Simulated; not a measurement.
# A defect in a wire: (4,0) BN nanotube, vacancy of one N, part 2 of 5

Wanted: the relaxed defect and the transmission past it, beside the channels of the perfect wire.

DFT PBE, plane waves, PAW; relaxation of a wire's period (the session's first sound run).

So far. Step 2 (Relaxation of atoms and period): The cell's length comes to 4.267 Å with spin left out.

## (3) The wire at its relaxed period

This step: DFT PBE, plane waves, PAW; channels and complex bands of a perfect wire.

At the relaxed period the Bloch states of the perfect wire are found at each energy: those that move forward count the open channels, and those that decay describe how a disturbance dies away inside the wire itself. An energy step of 0.035 eV is under the 0.039 eV that the program asks for its thermal average at 300 K.

Contents of input.yaml:

```yaml
crystal:
  lattice:
    - [9.998, 0.0, 0.0]
    - [0.0, 9.998, 0.0]
    - [0.0, 0.0, 4.2670888828]
  atoms:
    - { symbol: B, position: [0.337208561, 0.499985377, 0.999065636] }
    - { symbol: B, position: [0.499985377, 0.662762193, 0.999065636] }
    - { symbol: B, position: [0.499985377, 0.337208561, 0.999065636] }
    - { symbol: B, position: [0.662762193, 0.499985377, 0.999065636] }
    - { symbol: "N", position: [0.32158318, 0.499985377, 0.334248984] }
    - { symbol: "N", position: [0.499985377, 0.678387574, 0.334248984] }
    - { symbol: "N", position: [0.499985377, 0.32158318, 0.334248984] }
    - { symbol: "N", position: [0.678387574, 0.499985377, 0.334248984] }
    - { symbol: B, position: [0.384873307, 0.615097447, 0.499103858] }
    - { symbol: B, position: [0.384873307, 0.384873307, 0.499103858] }
    - { symbol: B, position: [0.615097447, 0.615097447, 0.499103858] }
    - { symbol: B, position: [0.615097447, 0.384873307, 0.499103858] }
    - { symbol: "N", position: [0.37382429, 0.626146464, 0.834248188] }
    - { symbol: "N", position: [0.37382429, 0.37382429, 0.834248188] }
    - { symbol: "N", position: [0.626146464, 0.626146464, 0.834248188] }
    - { symbol: "N", position: [0.626146464, 0.37382429, 0.834248188] }
kpoints:
  mp_grid: { grid: [1, 1, 19] }
scf:
  occupations: { method: fermi_dirac, width: 0.05 }
hamiltonian:
  xc: pbe
output:
  transmission:
    e_range: [-1.26, 1.26]
    de: 0.035
    kmesh: [1, 1]
    reduced_basis: true
    leads: [[0, 0]]
basis:
  ecutwfc: "350 eV"
```

Run with:

```sh
> dft run input.yaml --threads 4 --pin off --max-ram 16384MiB --backend cpu --events-out ev --progress --plain --runs-dir out
```

Numbers of over 12 decimals in the logs are rounded to 6 here.

The log of the run:

```text
Warning: basis.ecutwfc = 350 eV is below the records' recommended 420 eV, and the density's cutoff is lower with it unless basis.ecutrho_ratio is high enough to keep the records' density cutoff: compare with a run at a higher cutoff
[...]
Crystal: 16 atoms, lattice volume = 426.538 Å³
Basis set: ecut = 350 eV, 6337 PW (Γ)
Bands: 48, of which v1, the nominal top of the filled ones, is band 32 counted from 1 (31 counted from 0)
Symmetry: 8 space group operations
[...]
k-points: 10 of 19 (time reversal used)
[...]
SCF iter   1: F=—  HF=-4330.639767 eV  |F-HF|=—  |Δ(HF+E_count)|=         —  Δρ=5.59e-3  dr2=8.88e-2  ethr=1.77e-3  ⟨swp⟩=10.4  Hψ=3065  notcnv=0  defer=64
[...]
SCF iter   7: F=-4330.641298 eV  HF=-4330.641298 eV  |F-HF|=1.30e-7  |Δ(HF+E_count)|=   3.09e-7  Δρ=5.42e-6  dr2=6.15e-8  ethr=1.56e-10  ⟨swp⟩=20.1  Hψ=3168  notcnv=0
SCF 1 converged in 7 iterations: F = -4330.641298 eV  dr2 = 6.15e-8
[...]
transmission: 5 of 5 steps passed
Second SCF, for the conductance: iteration 1, dr2 6.421e-8 eV
Second SCF, for the conductance: iteration 2, dr2 1.399e-8 eV
Second SCF, for the conductance: iteration 3, dr2 3.539e-9 eV
transmission: 5 of 5 steps passed
SCF converged after 7 iterations
Free energy (F): -4330.641298 eV
[...]
Internal energy: -4330.641298 eV  (E = F + TS)
E sigma→0 (E₀):  -4330.641298 eV
Entropy (-TS):   -0.000000 eV (-0.000 meV/atom)
Fermi energy:    -1.731332 eV
[...]
--- Band table (eV; the first three rows and the last of 10) ---
  k-point 0: bands = [... 28 lower, -2.8531, -2.8414, -2.8292, -2.8292, -0.8609, 1.8750, 1.8750, 2.3627, ... 12 higher]
  k-point 1: bands = [... 28 lower, -2.8595, -2.8595, -2.8492, -2.8380, -0.8292, 1.8891, 1.8891, 2.3814, ... 12 higher]
  k-point 2: bands = [... 28 lower, -2.9454, -2.9454, -2.8381, -2.8265, -0.7376, 1.9329, 1.9329, 2.4326, ... 12 higher]
  k-point 9: bands = [... 28 lower, -4.3104, -4.3104, -2.6975, -2.6905, 0.8907, 1.2085, 3.0724, 3.0724, ... 12 higher]
--- Transmission ---
  basis      : 733 plane waves across, 5 finite elements along
  points     : 1, standing for a mesh of 1 x 1
  filling    : by a second SCF (3 iterations) under fermi_dirac of width 0.025852 eV on a mesh of 1 x 1 x 19, whose Fermi level is -1.754295 eV
  energies   : 73 from -1.260000 to 1.260000 eV about the Fermi level, 0.035000 eV apart; the leads are filled to 0.000000 eV, and channels, transmission and decay are at 0.000000 eV
  crystal 0  : N8B8, at the sites [0, 0], period 4.2671 Å: whole cells are its period
    offset         : up to 0.0000 Å between an atom of the period and one for which it stands
    filled         : 6.5 meV over the level at which it is neutral
    channels       : 0.000000e0 a spin
    conductance    : 1.0486e-1 S/m² at 300 K; may be off by some 0.0 % by where its bands' edges are placed, 13.4 % from the distance to neutral
    slowest decay  : 0.3334 /Å at (0.0000, 0.0000)
```

Run time: 11 min. Hardware: 4 threads of Arm Neoverse V2, shared host; peak memory 5 GiB.

Reading the cycles: dr2 is the Hartree energy of the density residual (eV), the measure of convergence; HF is the Harris–Foulkes estimate of the energy, which meets the free energy F at convergence.

Numbers from this step:

```
channels at the energy nearest the Fermi level, one spin        : 0
conductance of the lead as this run defines it                  : 1.35e-15 G₀
slowest decay in the lead at the energy nearest the Fermi level : 0.3334 Å⁻¹
band gap on the path through both edges                         : 1.830 eV
```

The open channels of the lead, one spin by energy, zero at the Fermi level:

```
energy (eV)  open channels of the lead, one spin
      -1.26                                    2
      -1.19                                    2
      -1.12                                    2
      -1.05                                    2
      -0.98                                    2
      -0.91                                    0
      -0.84                                    0
      -0.77                                    0
      -0.70                                    0
      -0.63                                    0
      -0.59                                    0
      -0.53                                    0
      -0.46                                    0
      -0.39                                    0
      -0.32                                    0
      -0.24                                    0
      -0.17                                    0
      -0.10                                    0
      -0.04                                    0
       0.00                                    0
       0.04                                    0
       0.10                                    0
       0.17                                    0
       0.24                                    0
       0.32                                    0
       0.39                                    0
       0.46                                    0
       0.53                                    0
       0.59                                    0
       0.63                                    0
       0.70                                    0
       0.77                                    0
       0.84                                    0
       0.91                                    1
       0.98                                    1
       1.05                                    1
       1.12                                    1
       1.19                                    1
       1.26                                    1
```

The slowest values at each energy, most degenerate partners merged, listed up to 1.5 1/Å. The Im kz of the slowest decaying states by energy, zero at the Fermi level:

```
energy (eV)  decay 1 (Å⁻¹)  decay 2 (Å⁻¹)  decay 3 (Å⁻¹)  decay 4 (Å⁻¹)
      -1.26          0.293          0.346          0.357          0.421
      -1.16          0.251          0.280          0.309          0.361
      -1.05         0.0824          0.324          0.364          0.378
      -0.94         0.0973          0.165          0.337          0.367
      -0.84          0.217          0.350          0.352          0.357
      -0.77          0.244          0.358          0.368          0.414
      -0.67          0.279          0.367          0.370          0.426
      -0.56          0.308          0.366          0.381          0.437
      -0.46          0.334          0.363          0.391          0.447
      -0.35          0.358          0.359          0.401          0.456
      -0.24          0.353          0.378          0.410          0.465
      -0.14          0.346          0.397          0.419          0.473
      -0.04          0.337          0.415          0.427          0.481
       0.00          0.333          0.420          0.430          0.483
       0.04          0.330          0.426          0.433          0.486
       0.14          0.317          0.440          0.441          0.493
       0.24          0.302          0.447          0.456          0.499
       0.35          0.283          0.454          0.469          0.505
       0.46          0.260          0.460          0.482          0.510
       0.56          0.232          0.466          0.494          0.515
       0.67          0.196          0.471          0.505          0.520
       0.77          0.146          0.477          0.516          0.524
       0.84         0.0956          0.480          0.523          0.527
       0.94          0.484          0.531          0.534          0.560
       1.05          0.489          0.535          0.544          0.563
       1.16          0.492          0.538          0.554          0.565
       1.26          0.496          0.541          0.565          0.567
```

By hand: a barrier of this wire, of length L, would pass T ∝ exp(−2κL) at this energy; with κ = 0.333 Å⁻¹ one decade takes ln 10 / (2κ) = 3.45 Å.

At the computed energy nearest the Fermi level there are 0 channels a spin, and the thermal average gives 1.4e-15 G₀; the gap is 1.83 eV.

[end of part 2 of 5]

[Logs are printed without paths, hosts, clocks, repeated set-up lines and the standing remarks that a program may print on its own settings, such as how far it seeks lower states.]

[Hosts, paths, dates, database ids (printed as entryN), source tags and the programs' standing remarks are cut or masked in the printed files.]
